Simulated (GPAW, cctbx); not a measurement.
# Reading charge transfer from structure factors

MgCd3O4, Pm-3m (no. 221), a = 4.6756 Å, b = 4.6756 Å, c = 4.6756 Å, α = 90.00°, β = 90.00°, γ = 90.00°.

| atom | mult. | x | y | z |
| --- | --- | --- | --- | --- |
| Cd1 | 3 | 0 | 0 | 1/2 |
| Mg1 | 1 | 1/2 | 1/2 | 1/2 |
| O1 | 3 | 1/2 | 0 | 1/2 |
| O2 | 1 | 0 | 0 | 0 |

The cell is our own: ordered rocksalt alloy in the eight-atom cube, 3 of 4 Mg sites given to Cd.

Absolute values of the static structure factors of the conventional cell from DFT (PBE, GPAW) against free spherical atoms, in electrons:

| hkl | d (Å) | free atoms | crystal |
| --- | --- | --- | --- |
| 010 | 4.676 | 34.10 | 34.04 |
| 011 | 3.306 | 32.35 | 32.36 |
| 111 | 2.700 | 104.95 | 103.58 |
| 020 | 2.338 | 144.12 | 145.19 |
| 021 | 2.091 | 28.38 | 28.45 |
| 121 | 1.909 | 27.37 | 27.47 |
| 022 | 1.653 | 122.79 | 123.18 |
| 122 | 1.558 | 24.98 | 25.07 |
| 030 | 1.558 | 24.98 | 24.97 |
| 031 | 1.479 | 24.34 | 24.35 |

**Question.** Which way does charge move, and which reflections show it best?

Project each element's phase sum on the total phase. At low angle |F| should rise if density moves to atoms that scatter in phase and fall if it moves to atoms that scatter against it.

| hkl | Cd in phase | Mg in phase | O in phase | change (e) | (%) |
| --- | --- | --- | --- | --- | --- |
| 010 | +1.0 | -1.0 | 0.0 | -0.05 | -0.2 |
| 011 | +1.0 | -1.0 | 0.0 | +0.01 | 0.0 |
| 111 | +3.0 | +1.0 | -4.0 | -1.37 | -1.3 |
| 020 | +3.0 | +1.0 | +4.0 | +1.07 | +0.7 |
| 021 | +1.0 | -1.0 | 0.0 | +0.07 | +0.3 |
| 121 | +1.0 | -1.0 | 0.0 | +0.10 | +0.4 |
| 022 | +3.0 | +1.0 | +4.0 | +0.40 | +0.3 |
| 122 | +1.0 | -1.0 | 0.0 | +0.10 | +0.4 |

Low-angle reflections that set elements apart and change by more than 0.05 e: 010, 111, 021 and 121. The real-space density gives Voronoi charges Cd +0.44, Mg +0.40, O -0.43 e. The signs that these charges predict hold for 010 and 111 and fail for 021 and 121, so the simple rule can't give the direction here. The reflections see the density near the nuclei and the atoms' change of size and shape; Voronoi cells count what crosses the midplanes.

Run times and hardware (MgCd3O4), on shared hosts:

| program | run | level | atoms | k-mesh | cutoff | hardware | wall time |
| --- | --- | --- | --- | --- | --- | --- | --- |
| GPAW | relaxation | PBE | 8 | 5×5×5 | 900 eV | 4 MPI ranks of Arm Neoverse V2 | 56 s |
| GPAW | SCF and density | PBE | 8 | 5×5×5 | 600 eV | 4 MPI ranks of Arm Neoverse V2 | 16 s |
| cctbx | structure factors | – | – | – | – | 1 thread of Arm Neoverse V2 | 0.31 s |

Each time is that of one step. Some steps read the files of earlier runs, which need not all be listed here.
